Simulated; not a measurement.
# (AlN)3(ZnO)1 [0001] superlattice, started as wurtzite: phonon inputs changed, part 2 of 2

Which inputs matter for the phonons of (AlN)3(ZnO)1 [0001] superlattice, started as wurtzite, and which break the run?

DFT PBEsol, scalar-relativistic, plane waves, PAW.

So far. Step 2 (Zone-centre response): Before it was imposed, the acoustic sum rule was missed by 8.2e-4 eV/Å². Small misses are needed for a sound result but don't prove that mesh and cutoff are converged. The lowest optical mode is real, 83.5 cm⁻¹.

The structure was built from a prototype and need not be the compound's stable phase.

## 4. Test: shifted k mesh

The change under test: shifted k mesh. A shifted mesh samples other points and can lower the symmetry. Against the base run the input also has a 2×2×1 q mesh and a 16×16×4 k mesh.

The input, input.yaml:

```yaml
crystal:
  lattice:
    - [3.1659383627, 0.0, 0.0]
    - [-1.5829691814, 2.7417830489, 0.0]
    - [0.0, 0.0, 10.1662990259]
  atoms:
    - { symbol: Al, position: [0.3333333333, 0.6666666667, 0.0052128752] }
    - { symbol: Al, position: [0.6666666667, 0.3333333333, 0.2521581964] }
    - { symbol: Al, position: [0.3333333333, 0.6666666667, 0.4997221103] }
    - { symbol: "N", position: [0.3333333333, 0.6666666667, 0.1878886705] }
    - { symbol: "N", position: [0.6666666667, 0.3333333333, 0.4348984049] }
    - { symbol: "N", position: [0.3333333333, 0.6666666667, 0.6832782384] }
    - { symbol: O, position: [0.6666666667, 0.3333333333, 0.9635637436] }
    - { symbol: Zn, position: [0.6666666667, 0.3333333333, 0.7232777607] }
kpoints:
  mp_grid: { grid: [16, 16, 4], shift: [0.5, 0.5, 0.5] }
hamiltonian:
  xc: pbesol
scf:
  occupations: { method: methfessel_paxton, width: 0.2 }
output:
  eigenvalues: true
phonons:
  method: dfpt
  qmesh: [2, 2, 1]
  temperatures: { t_max: 1000, t_step: 50 }
  qpath:
    path:
      - [[0.0, 0.0, 0.0], [0.5, 0.0, 0.0], [0.33333333, 0.33333333, 0.0], [0.0, 0.0, 0.0], [0.0, 0.0, 0.5], [0.5, 0.0, 0.5], [0.33333333, 0.33333333, 0.5], [0.0, 0.0, 0.5]]
      - [[0.5, 0.0, 0.5], [0.5, 0.0, 0.0]]
      - [[0.33333333, 0.33333333, 0.5], [0.33333333, 0.33333333, 0.0]]
    npoints: 10
```

Run with:

```
> dft run input.yaml --threads 8 --pin off --max-ram 14336MiB --backend cpu --events-out ev --progress --plain --runs-dir out
```

Numbers of over 12 decimals in the logs are rounded to 6 here.

Output:

```text
Warning: crystal.symmetry: narrowed to the stabiliser of the k-point mesh — unitary ops 6 → 2; excluded 4 operations that carry a point of the 16×16×4 mesh (shift [0.5, 0.5, 0.5]) off the mesh (the run samples exactly the mesh kpoints.mp_grid names, as under crystal.symmetry.detect: false, and its converged state has the mesh's symmetry, not the crystal's; ε∞, the Born charges and the force constants of a linear response (`dielectric:` by the response, `phonons.method: dfpt`) are averaged over those of the crystal's operations that the state keeps within a tolerance, where `mesh_tensors`, `unaveraged_element` or `gamma_mean_max_change_ev_ang2` stands beside them; [rest of the remark cut]
Engine: dft, x86_64-unknown-linux-gnu
Pseudopotentials: kind: paw
Pseudopotential: Al, paw, valence charge 3, recommended cutoff 420 eV (normal), Al.paw
Pseudopotential: N, paw, valence charge 5, recommended cutoff 420 eV (normal), N.paw
Pseudopotential: O, paw, valence charge 6, recommended cutoff 420 eV (normal), O.paw
Pseudopotential: Zn, paw, valence charge 12, recommended cutoff 420 eV (normal), Zn.paw
Functional definition: PBEsol
  exchange = pbesol_x
  correlation = pbesol_c
Crystal: 8 atoms, lattice volume = 88.247 Å³
Basis set: ecut = 420 eV, 1701 PW (Γ), exchange–correlation on 48×48×144 points (8 copies of the dense FFT grid, shifted against one another)
Bands: 29, of which v1, the nominal top of the filled ones, is band 21 counted from 1 (20 counted from 0)
Symmetry: 2 space group operations
k-points: 272 of 1024 (time reversal used)
Non-local potential: Al, projectors of the file, l = 0: 2, l = 1: 2, l = 2: 1
Non-local potential: N, projectors of the file, l = 0: 2, l = 1: 2, l = 2: 1
Non-local potential: O, projectors of the file, l = 0: 2, l = 1: 2, l = 2: 1
Non-local potential: Zn, projectors of the file, l = 0: 2, l = 1: 2, l = 2: 3, l = 3: 1
PAW form: soft (Blöchl's): semilocal exchange-correlation on the pseudo side does not see the compensation charge
PAW frozen core: Al, regenerated for the run's functional, and the local potential with it (the file was generated under x = pbe(κ = 0.804, μ = 0.219515), c = pbe(β = 0.066725))
PAW frozen core: N, regenerated for the run's functional, and the local potential with it (the file was generated under x = pbe(κ = 0.804, μ = 0.219515), c = pbe(β = 0.066725))
PAW frozen core: O, regenerated for the run's functional, and the local potential with it (the file was generated under x = pbe(κ = 0.804, μ = 0.219515), c = pbe(β = 0.066725))
PAW frozen core: Zn, regenerated for the run's functional, and the local potential with it (the file was generated under x = pbe(κ = 0.804, μ = 0.219515), c = pbe(β = 0.066725))
PAW one-centre angular grid: Al, 110 points (default); XC on 64 Gauss nodes
PAW one-centre angular grid: N, 110 points (default); XC on 64 Gauss nodes
[...]
SCF iter   6: F=—  HF=-6558.707184 eV  |F-HF|=—  |Δ(HF+E_count)|=   5.74e-4  S|Δr|=    0.00e0  Δρ=5.76e-4  dr2=1.75e-3  ethr=9.69e-6  ⟨swp⟩=2.4  Hψ=10462  notcnv=0  defer=8
SCF iter   7: F=—  HF=-6558.706821 eV  |F-HF|=—  |Δ(HF+E_count)|=   3.63e-4  S|Δr|=    0.00e0  Δρ=3.21e-4  dr2=4.98e-4  ethr=4.18e-6  ⟨swp⟩=1.9  Hψ=11524  notcnv=0  defer=15
SCF iter   8: F=—  HF=-6558.706714 eV  |F-HF|=—  |Δ(HF+E_count)|=   1.07e-4  S|Δr|=    0.00e0  Δρ=2.01e-4  dr2=1.01e-4  ethr=1.19e-6  ⟨swp⟩=2.3  Hψ=12332  notcnv=0  defer=15
SCF iter   9: F=—  HF=-6558.706693 eV  |F-HF|=—  |Δ(HF+E_count)|=   2.08e-5  S|Δr|=    0.00e0  Δρ=9.18e-5  dr2=2.06e-5  ethr=2.41e-7  ⟨swp⟩=2.7  Hψ=11431  notcnv=0  defer=15
SCF iter  10: F=—  HF=-6558.706694 eV  |F-HF|=—  |Δ(HF+E_count)|=   5.65e-7  S|Δr|=    0.00e0  Δρ=7.35e-5  dr2=9.92e-6  ethr=4.90e-8  ⟨swp⟩=3.0  Hψ=13747  notcnv=0  defer=15
[...]
SCF iter  12: F=—  HF=-6558.706693 eV  |F-HF|=—  |Δ(HF+E_count)|=   2.21e-7  S|Δr|=    0.00e0  Δρ=1.23e-5  dr2=7.05e-7  ethr=6.02e-9  ⟨swp⟩=2.3  Hψ=12057  notcnv=0  defer=15
SCF iter  13: F=—  HF=-6558.706693 eV  |F-HF|=—  |Δ(HF+E_count)|=   7.97e-8  S|Δr|=    0.00e0  Δρ=1.00e-5  dr2=3.74e-7  ethr=1.68e-9  ⟨swp⟩=2.2  Hψ=12261  notcnv=0  defer=15
[...]
SCF iter  17: F=—  HF=-6558.706693 eV  |F-HF|=—  |Δ(HF+E_count)|=   4.50e-9  S|Δr|=    0.00e0  Δρ=1.08e-6  dr2=4.84e-9  ethr=2.76e-11  ⟨swp⟩=2.0  Hψ=10965  notcnv=0  defer=15
SCF iter  18: F=—  HF=-6558.706693 eV  |F-HF|=—  |Δ(HF+E_count)|=  1.57e-10  S|Δr|=    0.00e0  Δρ=9.74e-7  dr2=2.24e-9  ethr=1.15e-11  ⟨swp⟩=1.5  Hψ=8294  notcnv=0  defer=15
SCF iter  19: F=—  HF=-6558.706693 eV  |F-HF|=—  |Δ(HF+E_count)|=  4.80e-10  S|Δr|=    0.00e0  Δρ=2.88e-7  dr2=5.69e-10  ethr=5.34e-12  ⟨swp⟩=2.0  Hψ=11913  notcnv=0  defer=15
SCF iter  20: F=—  HF=-6558.706693 eV  |F-HF|=—  |Δ(HF+E_count)|=  7.91e-11  S|Δr|=    0.00e0  Δρ=1.30e-7  dr2=6.43e-11  ethr=1.36e-12  ⟨swp⟩=1.8  Hψ=8826  notcnv=0  defer=15
SCF iter  21: F=-6558.706693 eV  HF=-6558.706693 eV  |F-HF|=2.73e-12  |Δ(HF+E_count)|=  4.55e-12  S|Δr|=    0.00e0  Δρ=5.17e-8  dr2=5.73e-12  ethr=1.00e-12  ⟨swp⟩=10.0  Hψ=42709  notcnv=0
SCF 1 converged in 21 iterations: F = -6558.706693 eV  dr2 = 5.73e-12
[...]
phonons: the bands overlap, so this run is a metal and interpolates without the dipole-dipole term. If the crystal is really an insulator or semiconductor, its LO-TO splitting is missing
NSCF: frozen V_eff on 272 k-points
WARN: eigensolver did not converge in 2 slots of this pass, the one above among them; of largest residual over every band (k=159): 1 band(s) unlocked (lowest unlocked band 28, counted from 0; max residual 1.56e-5 eV among the unlocked bands, 1.56e-5 eV over every band); of lowest unlocked band (k=63): band 28
NSCF: frozen V_eff on 512 k-points
DFPT response loops at q = (0, 0, 0) (fractional): preconditioner auto → Kerker (q_TF=auto, 2.411 Å⁻¹) (partly filled bands, converged f_vac=0.000); β = 1.00, the filter's whole step (`scf.mixing.beta` (0.50) is not read by the response loops under this deck's `scf.mixing.preconditioner`; to damp them name `kerker` or `kerker_dos`, under which they read `scf.mixing.beta`, and type it under 1.00, their step now; both keys bind the ground state too); Broyden in place of MSR1
NSCF: frozen V_eff on 1024 k-points
DFPT response loops at q = (0, -0.5, 0) (fractional): mixed as the last ones told, above
NSCF: frozen V_eff on 1024 k-points
DFPT response loops at q = (-0.5, -0.5, 0) (fractional): mixed as the last ones told, above
```

The job ended after 16 min (8 threads of Intel Xeon Platinum 8259CL at 2.50GHz (Skylake/Cascade Lake), shared host; peak memory 3.4 GiB).

The run was cut off at the time limit after its SCF cycle had converged; no result of it is taken.

The program's message: “Warning: rende”

## 5. Results

```
highest optical mode at the zone centre (no LO-TO term), base : 810 cm⁻¹
lowest optical zone-centre mode, base                         : 83.5 cm⁻¹
```

**Reading.** With a smaller cell the run was stopped at its time limit after 240 s, which says nothing on the setting. With shifted k mesh the run was stopped at its time limit after 962 s, which says nothing on the setting. With no gap, or one that is small against the smearing, the frequencies hang on the k mesh and the smearing, most of all near Kohn anomalies. A semilocal functional can close a gap that the real compound would have, so the metallic treatment may be an artefact of the level. The starting cell was built on a prototype and not taken from a measurement, so the phase need not exist. These are harmonic frequencies at zero temperature: anharmonic shifts, linewidths and thermal expansion are left out.

[Logs are printed without paths, hosts, clocks, repeated set-up lines and the standing remarks that a program may print on its own settings, such as how far it seeks lower states.]

[Hosts, paths, dates, database ids (printed as entryN), source tags and the programs' standing remarks are cut or masked in the printed files.]
